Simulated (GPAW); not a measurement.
Consider zinc-blende (GaP)1-x(InP)x, x = 0.25.

```xyz
16
Lattice="0.0000 5.5555 5.5555 5.5555 0.0000 5.5555 5.5555 5.5555 0.0000" Properties=species:S:1:pos:R:3 pbc="T T T"
Ga    5.5518    5.5559   11.1020
P     1.3310    1.4370    1.3352
Ga    8.3260    2.7802    5.5602
P     4.1691    4.1675    1.3885
In    2.7738    0.0019    2.7733
P     4.2145    1.4395    4.2080
Ga    5.5596    8.3308    8.3309
P     6.9411    4.0619    4.1672
Ga   11.0999    8.3294    8.3253
P     1.3832    4.1651    4.1572
Ga    2.7871    5.5582    2.7855
P     4.1172    6.9990    4.1267
Ga    2.7777    2.7788    5.5457
P     4.1635    4.0636    6.9358
In    5.5654    5.5660    5.5633
P     7.0087    6.9983    6.9984
```

Absorber: atom 2, with 3 Ga at 2.38 Å and 1 In at 2.49 Å (distorted tetrahedral). Method: GPAW, LDA, excited-electron core hole (neutral cell), 16-atom cell with 7.9 Å between holes, 4×4×4 k points, dipole transitions, Gaussian full width 0.9 eV up to 4 eV, rising linearly to 3.5 eV at 25 eV.

What does the P K edge look like?

Main maxima up to 24 eV above the zero (height): 1.6 eV (1.64), 3.8 eV (2.24), 6.7 eV (1.53) and 13.5 eV (0.97). A K edge sees empty p states on the absorber. The total-energy difference is 2147.15 eV. One term is added: -15.84 eV, since the hole is spin-paired here and a spin-polarised one costs that much less in the free atom (computed apart). The photon energy is then 2131.31 eV. The functional leaves an error in such absolute values: in the free atom LDA prices this hole 8.5 eV below PBE (computed apart), and PBE is itself good to a few eV.

The P K spectrum (energy from the bottom of the conduction band, which holds the excited electron; intensity scaled to a mean of 1 over the first 20 eV):

```tsv
E (eV)	intensity
-2.00	0.00
-1.25	0.00
-0.50	0.00
0.25	0.14
1.00	1.07
1.75	1.60
2.50	1.32
3.25	1.41
4.00	2.16
4.75	1.24
5.50	0.95
6.25	1.32
7.00	1.43
7.75	1.04
8.50	1.04
9.25	0.88
10.00	0.71
10.75	0.69
11.50	0.77
12.25	0.87
13.00	0.95
13.75	0.96
14.50	0.90
15.25	0.84
16.00	0.81
16.75	0.78
17.50	0.75
18.25	0.70
19.00	0.69
19.75	0.70
20.50	0.72
21.25	0.72
22.00	0.72
22.75	0.74
23.50	0.79
24.25	0.85
25.00	0.89
25.75	0.90
26.50	0.88
```

The mesh is coarse (0.24 Å⁻¹ between points), so small maxima may be mesh ripples. Lifetime broadening is put in by hand, and intensities beyond about 20 eV depend on it and on the partial waves; weight that the partial waves miss at high energy is lost.

Measured cost of the runs behind these results (GPAW, LDA, InGa3P4, 16 atoms, k-mesh 3×3×3, cutoff 400 eV), all on 4 MPI ranks of Arm Neoverse V2, shared host:

| run | spectrum's k-mesh | empty bands | core hole | wall time |
| --- | --- | --- | --- | --- |
| SCF | – | – | – | 40 s |
| core-level spectrum | 4×4×4 | 176 | XCH | 5.3 min |

[Banner, clock and machine lines of the logs are left out without a mark of their own.]

[Logs are printed without paths, hosts, clocks, repeated set-up lines and the standing remarks that a program may print on its own settings, such as how far it seeks lower states.]

[Hosts, paths, dates, database ids (printed as entryN), source tags and the programs' standing remarks are cut or masked in the printed files.]

[Lists of maxima count a maximum above −3 eV only where it reaches 4 % of the highest in the window and stands out from its surroundings by 2 % of it (1.5 % where it reaches 55 %); shoulders and weaker maxima are passed over, and of the rest the first, up to two pre-edge ones and the few strongest are named.]
